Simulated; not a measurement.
# Relaxing 2H-MoTe2/1T-ZrS2 heterobilayer (75 atoms)

How does 2H-MoTe2/1T-ZrS2 heterobilayer (75 atoms) relax, and what do bonds, charges and levels look like afterwards?

Calculated with an electronic-structure code; Kohn-Sham DFT, PBE+D3(BJ), PAW (set soft_2, large core), plane waves.

**1. Starting point**

The cell holds 75 atoms: 13 Mo, 26 Te, 12 Zr and 24 S. Its edges and angles: a = 12.685 Å, b = 12.685 Å, c = 23.810 Å, α = 90.0°, β = 90.0°, γ = 120.0°. It derives from Te2Mo and ZrS2. 13 cells of 2H-MoTe2 (a = 3.52 Å, strained -0.05 %) and 12 cells of 1T-ZrS2 (a = 3.66 Å, +0.05 %) on one hexagonal cell, twist 16.10 deg; facing planes 3.29 Å apart; 14 Å of vacuum; displaced by a Gaussian of 0.01 Å. Regions: layer 1, 39 atoms (13 Mo and 26 Te); layer 2, 36 atoms (12 Zr and 24 S). Vacuum lies along c.

Before any run, some limits are plain. The Brillouin zone is sampled at Γ only, in a cell whose shortest periodic width is 11 Å. Spin–orbit coupling is left out, which matters for the levels of the heavy elements.

**2. Single point at the start**

The forces at the start show how far the geometry lies from a minimum of this functional.

input.yaml

```yaml
crystal:
  lattice:
    - [12.6851, 0.0, 0.0]
    - [-6.34255, 10.98562, 0.0]
    - [0.0, 0.0, 23.81]
  atoms:
    - { symbol: Mo, position: [0.25754, 0.89784, 0.36991] }
    - { symbol: Te, position: [0.20492, 0.71823, 0.44476] }
    - { symbol: Te, position: [0.20607, 0.71781, 0.29435] }
    - { symbol: Mo, position: [0.33395, 0.66689, 0.3697] }
    [... 65 atom lines left out ...]
    - { symbol: Zr, position: [0.04331, 0.58819, 0.64476] }
    - { symbol: S, position: [0.20798, 0.75374, 0.70517] }
    - { symbol: S, position: [0.20743, 0.58711, 0.5836] }
    - { symbol: Zr, position: [0.04223, 0.08851, 0.64488] }
    - { symbol: S, position: [0.20765, 0.25357, 0.70618] }
    - { symbol: S, position: [0.20786, 0.08746, 0.58328] }
kpoints:
  mp_grid: { grid: [1, 1, 1] }
hamiltonian:
  xc: pbe
  dispersion: d3bj
  pseudopotentials: { kind: paw, core: large }
scf:
  occupations: { method: gaussian, width: 0.05 }
output:
  forces: true
  populations: intrinsic
  dos:
    method: { smearing: { sigma: 0.1 } }
    de: 0.1
    projected:
      site_lists:
        Mo: [Mo]
        S: [S]
        Te: [Te]
        Zr: [Zr]
        layer_1: [0, 1, 2, 3, 4, 5, 6, 7, 8, 9, 10, 11, 12, 13, 14, 15, 16, 17, 18, 19, 20, 21, 22, 23, 24, 25, 26, 27, 28, 29, 30, 31, 32, 33, 34, 35, 36, 37, 38]
        layer_2: [39, 40, 41, 42, 43, 44, 45, 46, 47, 48, 49, 50, 51, 52, 53, 54, 55, 56, 57, 58, 59, 60, 61, 62, 63, 64, 65, 66, 67, 68, 69, 70, 71, 72, 73, 74]
  eigenvalues: true
```

Command:

```
$ dft run input.yaml --threads 4 --pin off --max-ram 8192MiB --backend cpu --events-out ev --progress --plain --runs-dir out
```

Wall time 61 s (4 threads of Arm Neoverse V2, shared host); peak memory 4.1 GiB.

The program notes that potentials were chosen by core size.

Numbers from this run:

```yaml
free_energy: -264948.8845 eV
free_energy_per_atom: -3532.6518 eV/atom
scf_cycles: 19
r_m_s_force_component: 0.1506 eV/Å
longest_force: 0.5899 eV/Å
fermi_energy: 2.436 eV
spacing_of_highest_filled_and_lowest_empty_level: 0.2527 eV
```

The r.m.s. force component of 0.15 eV/Å sets the starting point.

Length of the force by element:

| element | coordination | atoms | mean length of the force (eV/Å) | spread | least | most |
| --- | --- | --- | --- | --- | --- | --- |
| Mo | all | 13 | 0.318 | 0.137 | 0.0779 | 0.590 |
| S | all | 24 | 0.165 | 0.0934 | 0.0465 | 0.505 |
| Te | all | 26 | 0.257 | 0.117 | 0.0664 | 0.522 |
| Zr | all | 12 | 0.209 | 0.0857 | 0.0855 | 0.400 |

**3. Relaxation**

With the cell held, the atoms are moved downhill towards a nearby minimum.

input.yaml, the sections that differ from step 2:

```yaml
output:
  forces: true
relax:
  f_tol: 0.05
  max_steps: 154
# crystal, kpoints, hamiltonian, scf: as in step 2
```

It took 88 s on 4 threads; peak memory 4 GiB; 5.7 min of CPU time.

The steps of the relaxation:

| step | energy less that of the first step (eV) | largest force component (eV/Å) |
| --- | --- | --- |
| 1 | 0.0000 | 0.5788 |
| 2 | 0.6821 | 0.9553 |
| 3 | -0.1841 | 0.0404 |

Relaxation step 2 was tried and not accepted.

The atoms that moved most (Å):

| atom | dx | dy | dz | length |
| --- | --- | --- | --- | --- |
| S57 | -0.010 | -0.018 | 0.088 | 0.091 |
| Zr64 | -0.002 | -0.004 | 0.082 | 0.082 |
| Te35 | 0.027 | -0.026 | 0.040 | 0.055 |
| S68 | -0.014 | 0.038 | -0.034 | 0.053 |
| S45 | 0.029 | 0.018 | 0.035 | 0.049 |
| Te2 | 0.001 | 0.008 | 0.046 | 0.047 |
| Zr70 | -0.021 | -0.002 | -0.039 | 0.044 |
| S66 | -0.001 | 0.010 | 0.043 | 0.044 |

The relaxation changed the energy by -2.45 meV/atom, and atoms moved by 0.032 Å r.m.s., 0.091 Å at most.

**4. Distances and neighbours after relaxation**

Bonds before and after, by the cutoffs listed below:

| pair | bonds before | bonds after | mean before (Å) | mean after (Å) | spread before (Å) | spread after (Å) |
| --- | --- | --- | --- | --- | --- | --- |
| Te-Mo | 78 | 78 | 2.714 | 2.723 | 0.014 | 0.004 |
| S-Zr | 72 | 72 | 2.570 | 2.566 | 0.014 | 0.009 |

Normalised to the volume that the atoms fill. Pair distribution functions g(r), in bins of 0.2 Å:

| r (Å) | total | Te-Te | Te-S | Te-Mo | Te-Zr | S-S | S-Mo |
| --- | --- | --- | --- | --- | --- | --- | --- |
| 2.50 | 2.54 | 0.00 | 0.00 | 0.00 | 0.00 | 0.00 | 0.00 |
| 2.70 | 2.46 | 0.00 | 0.00 | 20.45 | 0.00 | 0.00 | 0.00 |
| 2.90 | 0.00 | 0.00 | 0.00 | 0.00 | 0.00 | 0.00 | 0.00 |
| 3.10 | 0.00 | 0.00 | 0.00 | 0.00 | 0.00 | 0.00 | 0.00 |
| 3.30 | 0.02 | 0.00 | 0.09 | 0.00 | 0.00 | 0.00 | 0.00 |
| 3.50 | 2.70 | 12.24 | 0.69 | 0.00 | 0.00 | 3.40 | 0.00 |
| 3.70 | 2.48 | 1.93 | 0.31 | 0.00 | 0.00 | 15.19 | 0.00 |
| 3.90 | 0.09 | 0.00 | 0.42 | 0.00 | 0.00 | 0.00 | 0.00 |
| 4.10 | 0.08 | 0.00 | 0.38 | 0.00 | 0.00 | 0.00 | 0.00 |
| 4.30 | 0.06 | 0.00 | 0.28 | 0.00 | 0.00 | 0.00 | 0.00 |
| 4.50 | 1.83 | 0.00 | 0.31 | 7.65 | 0.00 | 0.00 | 0.00 |
| 4.70 | 0.12 | 0.00 | 0.38 | 0.00 | 0.28 | 0.00 | 0.00 |
| 4.90 | 0.12 | 0.00 | 0.26 | 0.00 | 0.53 | 0.00 | 0.00 |
| 5.10 | 1.20 | 5.95 | 0.24 | 0.00 | 0.65 | 3.13 | 0.32 |
| 5.30 | 0.18 | 0.00 | 0.30 | 0.00 | 0.52 | 0.00 | 0.53 |
| 5.50 | 0.20 | 0.00 | 0.28 | 0.00 | 0.69 | 0.00 | 0.56 |
| 5.70 | 2.19 | 0.00 | 0.23 | 9.45 | 0.32 | 0.00 | 0.52 |
| 5.90 | 0.30 | 0.00 | 0.36 | 0.00 | 0.60 | 0.00 | 0.49 |
| 6.10 | 0.90 | 4.09 | 0.25 | 0.00 | 0.40 | 0.00 | 0.51 |
| 6.30 | 1.25 | 0.00 | 0.42 | 0.00 | 0.37 | 8.21 | 0.53 |
| 6.50 | 0.23 | 0.00 | 0.47 | 0.00 | 0.60 | 0.00 | 0.40 |
| 6.70 | 0.23 | 0.00 | 0.40 | 0.00 | 0.47 | 0.00 | 0.38 |
| 6.90 | 0.27 | 0.12 | 0.60 | 0.00 | 0.27 | 0.00 | 0.49 |
| 7.10 | 1.20 | 5.96 | 0.65 | 0.00 | 0.42 | 0.00 | 0.46 |
| 7.30 | 0.73 | 0.00 | 0.57 | 0.00 | 0.56 | 3.06 | 0.32 |
| 7.50 | 0.91 | 0.00 | 0.58 | 5.35 | 0.30 | 0.00 | 0.41 |
| 7.70 | 0.78 | 0.00 | 0.52 | 0.00 | 0.39 | 0.00 | 0.36 |
| 7.90 | 0.57 | 2.42 | 0.52 | 0.00 | 0.47 | 0.00 | 0.47 |

Bonds by pair of elements; cutoffs follow the first minimum of g(r), held within bounds set by covalent radii, and pairs that aren't listed don't count as bonded:

| pair A-B | cutoff (Å) | bonds | mean length (Å) | spread (Å) | shortest (Å) | B about A | A about B |
| --- | --- | --- | --- | --- | --- | --- | --- |
| Te-Mo | 3.42 | 78 | 2.72 | 0.004 | 2.71 | 3 | 6 |
| S-Zr | 3.28 | 72 | 2.57 | 0.009 | 2.54 | 3 | 6 |

How many atoms have how many bonded neighbours:

| element | mean | 3 | 6 |
| --- | --- | --- | --- |
| Mo | 6 | 0 | 13 |
| S | 3 | 24 | 0 |
| Te | 3 | 26 | 0 |
| Zr | 6 | 0 | 12 |

Bond angles (no mean is given where the spread exceeds 20°):

| angle | count | mean (°) | spread (°) |
| --- | --- | --- | --- |
| Te-Mo-Te | 195 | - | - |
| S-Zr-S | 180 | - | - |
| Mo-Te-Mo | 78 | 80.5 | 0.3 |
| Zr-S-Zr | 72 | 91 | 0.3 |

First main peaks of g(r), for some of the pairs, lie near 3.54 Å (Te-Te), 2.73 Å (Te-Mo) and 3.64 Å (S-S). Counting bonds as in the table, all Mo atoms have 6, all S atoms have 3, all Te atoms have 3 and all Zr atoms have 6 bonded neighbours.

**5. Single point at the relaxed geometry**

One more single point at the end of the walk gives the fuller output and checks the residual forces.

input.yaml

```yaml
crystal:
  lattice:
    - [12.6851, 0.0, 0.0]
    - [-6.34255, 10.98562, 0.0]
    - [0.0, 0.0, 23.81]
  atoms:
    - { symbol: Mo, position: [0.2571, 0.89834, 0.37028] }
    - { symbol: Te, position: [0.2054, 0.71896, 0.44671] }
    - { symbol: Te, position: [0.20456, 0.71817, 0.2943] }
    - { symbol: Mo, position: [0.33252, 0.66623, 0.37002] }
    [... 65 atom lines left out ...]
    - { symbol: Zr, position: [0.04158, 0.58797, 0.64312] }
    - { symbol: S, position: [0.20679, 0.75354, 0.70492] }
    - { symbol: S, position: [0.20841, 0.58742, 0.58243] }
    - { symbol: Zr, position: [0.04181, 0.08785, 0.64517] }
    - { symbol: S, position: [0.20919, 0.25564, 0.70519] }
    - { symbol: S, position: [0.20722, 0.08823, 0.58272] }
kpoints:
  mp_grid: { grid: [1, 1, 1] }
hamiltonian:
  xc: pbe
  dispersion: d3bj
  pseudopotentials: { kind: paw, core: large }
scf:
  occupations: { method: gaussian, width: 0.05 }
output:
  forces: true
  populations: true
  dos:
    method: { smearing: { sigma: 0.1 } }
    de: 0.1
    projected:
      site_lists:
        Mo: [Mo]
        S: [S]
        Te: [Te]
        Zr: [Zr]
        layer_1: [0, 1, 2, 3, 4, 5, 6, 7, 8, 9, 10, 11, 12, 13, 14, 15, 16, 17, 18, 19, 20, 21, 22, 23, 24, 25, 26, 27, 28, 29, 30, 31, 32, 33, 34, 35, 36, 37, 38]
        layer_2: [39, 40, 41, 42, 43, 44, 45, 46, 47, 48, 49, 50, 51, 52, 53, 54, 55, 56, 57, 58, 59, 60, 61, 62, 63, 64, 65, 66, 67, 68, 69, 70, 71, 72, 73, 74]
  eigenvalues: true
  write_density: true
  write_potential: true
  volumetric_format: npy
  elf: true
```

Run time: 65 s. Hardware: 4 threads; peak memory 4.1 GiB; 4.2 min of CPU time.

Numbers from this run:

```yaml
free_energy: -264949.0685 eV
free_energy_per_atom: -3532.6542 eV/atom
scf_cycles: 17
r_m_s_force_component: 0.01012 eV/Å
longest_force: 0.0483 eV/Å
fermi_energy: 2.456 eV
spacing_of_highest_filled_and_lowest_empty_level: 0.2527 eV
spilling_of_the_projection: 0.006497
```

Löwdin charges by element (they lack the spilled electrons, 0.054 e an atom on average):

| element | coordination | atoms | mean charge (e) | spread | least | most |
| --- | --- | --- | --- | --- | --- | --- |
| Mo | all | 13 | -0.0482 | 0.0018 | -0.0516 | -0.0459 |
| S | all | 24 | -0.357 | 0.0147 | -0.377 | -0.338 |
| Te | all | 26 | 0.134 | 0.0129 | 0.119 | 0.156 |
| Zr | all | 12 | 0.814 | 0.001 | 0.812 | 0.816 |

By region:

| region | atoms | mean length of the force (eV/Å) |
| --- | --- | --- |
| layer 1 | 39 | 0.01 |
| layer 2 | 36 | 0.021 |

Density of states as counts of states in windows of 1 eV (from the Fermi level), total and the larger projections:

| from (eV) | to (eV) | total | layer 1 | layer 2 | Te p | S p | Mo d | Zr d |
| --- | --- | --- | --- | --- | --- | --- | --- | --- |
| -14 | -13 | 2.0 | 0.0 | 2.0 | 0.0 | 0.0 | 0.0 | 0.0 |
| -13 | -12 | 45.8 | 2.3 | 43.4 | 0.1 | 0.3 | 0.0 | 4.3 |
| -12 | -11 | 18.3 | 15.9 | 2.4 | 0.9 | 0.0 | 0.4 | 0.0 |
| -11 | -10 | 33.8 | 33.7 | 0.1 | 1.1 | 0.0 | 3.4 | 0.0 |
| -10 | -9 | 0.1 | 0.1 | 0.0 | 0.0 | 0.0 | 0.0 | 0.0 |
| -9 | -6 | 0.0 | 0.0 | 0.0 | 0.0 | 0.0 | 0.0 | 0.0 |
| -6 | -5 | 15.6 | 8.9 | 6.6 | 6.5 | 4.1 | 1.3 | 1.7 |
| -5 | -4 | 54.2 | 23.3 | 30.5 | 16.9 | 21.5 | 5.1 | 6.8 |
| -4 | -3 | 76.8 | 32.0 | 44.0 | 18.7 | 30.2 | 9.9 | 11.9 |
| -3 | -2 | 67.1 | 28.1 | 38.2 | 16.6 | 30.5 | 10.8 | 6.6 |
| -2 | -1 | 66.6 | 46.1 | 19.4 | 26.0 | 18.8 | 18.4 | 0.4 |
| -1 | 0 | 44.9 | 40.0 | 4.1 | 17.1 | 3.5 | 22.0 | 0.6 |
| 0 | 1 | 11.6 | 1.2 | 10.0 | 0.4 | 1.2 | 0.8 | 8.5 |
| 1 | 2 | 57.3 | 27.3 | 28.2 | 7.8 | 6.2 | 18.7 | 21.5 |
| 2 | 3 | 75.9 | 41.4 | 31.7 | 16.2 | 4.7 | 23.7 | 26.3 |

The stored curve holds about 425 of the 626 electrons; the rest, give or take the few that broadening carries across the Fermi level, lie in deeper levels below its range.

The levels nearest the highest filled one (over half full), pooled over k-points and spins:

| level less the highest filled one (eV) | occupation |
| --- | --- |
| -0.039 | 2 |
| -0.0363 | 2 |
| -0.0313 | 2 |
| -0.0066 | 2 |
| -0.0053 | 2 |
| 0 | 2 |
| 0.253 | 0 |
| 0.254 | 0 |
| 0.255 | 0 |
| 0.799 | 0 |
| 0.800 | 0 |
| 1.17 | 0 |

Planar average of the electrostatic potential energy along the normal, with the Fermi level as zero, after a running mean with a triangular window 4 Å wide at its base:

| height (Å) | potential energy (eV) |
| --- | --- |
| 0.0 | 5.16 |
| 0.7 | 5.13 |
| 1.3 | 5.10 |
| 2.1 | 5.07 |
| 2.7 | 5.03 |
| 3.4 | 4.97 |
| 4.0 | 4.82 |
| 4.8 | 3.89 |
| 5.4 | 2.09 |
| 6.1 | -1.23 |
| 6.7 | -4.01 |
| 7.4 | -6.81 |
| 8.2 | -8.32 |
| 8.8 | -8.85 |
| 9.5 | -8.16 |
| 10.1 | -6.94 |
| 10.9 | -4.23 |
| 11.5 | -1.67 |
| 12.2 | 0.48 |
| 12.8 | 0.36 |
| 13.5 | -2.51 |
| 14.1 | -5.62 |
| 14.9 | -8.47 |
| 15.5 | -9.07 |
| 16.2 | -7.05 |
| 17.0 | -3.32 |
| 17.6 | 0.13 |
| 18.3 | 3.26 |
| 18.9 | 4.68 |
| 19.6 | 5.28 |
| 20.2 | 5.32 |
| 21.0 | 5.30 |
| 21.6 | 5.27 |
| 22.3 | 5.24 |
| 22.9 | 5.21 |
| 23.7 | 5.17 |

Mean Löwdin charges: Mo -0.05, S -0.36, Te +0.13, Zr +0.81 e (they miss 0.65 % of the electrons, so they add up to more than the cell's charge). Just under the Fermi level the largest share is Mo d (63 % of the projected weight), just over it Zr d (62 % of the projected weight). The potential slopes across the vacuum by 0.047 eV/Å: the slab bears a dipole, and with periodic images along the normal there is no flat vacuum level to read.

1 further run on a deliberately doubtful input is not shown.

**6. Outcome**

```json
{
  "energy change in the relaxation": "-2.454 meV/atom",
  "r.m.s. displacement": "0.032 Å",
  "largest displacement": "0.091 Å",
  "free energy per atom": "-3532.6542 eV/atom",
  "r.m.s. force component": "0.01012 eV/Å",
  "gap (highest filled to lowest empty level)": "0.2527 eV",
  "wall time of the 3 DFT runs": "3.6 min"
}
```

What this shows: Relaxation lowers the energy by 2.45 meV/atom and moves atoms by 0.032 Å r.m.s.; the r.m.s. force component goes from 0.15 to 0.010 eV/Å. By the final cutoffs no bond was broken or made. From the first step to the last the energy fell by 0.184 eV, and the largest move was 0.09 Å (S57). The Te-Mo bonds change most in mean length: from 2.714 Å (spread 0.014) to 2.723 Å (spread 0.004). Counting bonds as in the table, all Mo atoms have 6, all S atoms have 3, all Te atoms have 3 and all Zr atoms have 6 bonded neighbours. Between filled and empty levels lie 0.253 eV at Γ alone; the mesh holds the band edges only if they fold onto it, so the gap at this level can be narrower or closed.

**Limits.** The slab bears a dipole and has periodic images along its normal, so a spurious field crosses the vacuum.

[Logs are printed without paths, hosts, clocks, repeated set-up lines and the standing remarks that a program may print on its own settings, such as how far it seeks lower states.]

[Hosts, paths, dates, database ids (printed as entryN), source tags and the programs' standing remarks are cut or masked in the printed files.]
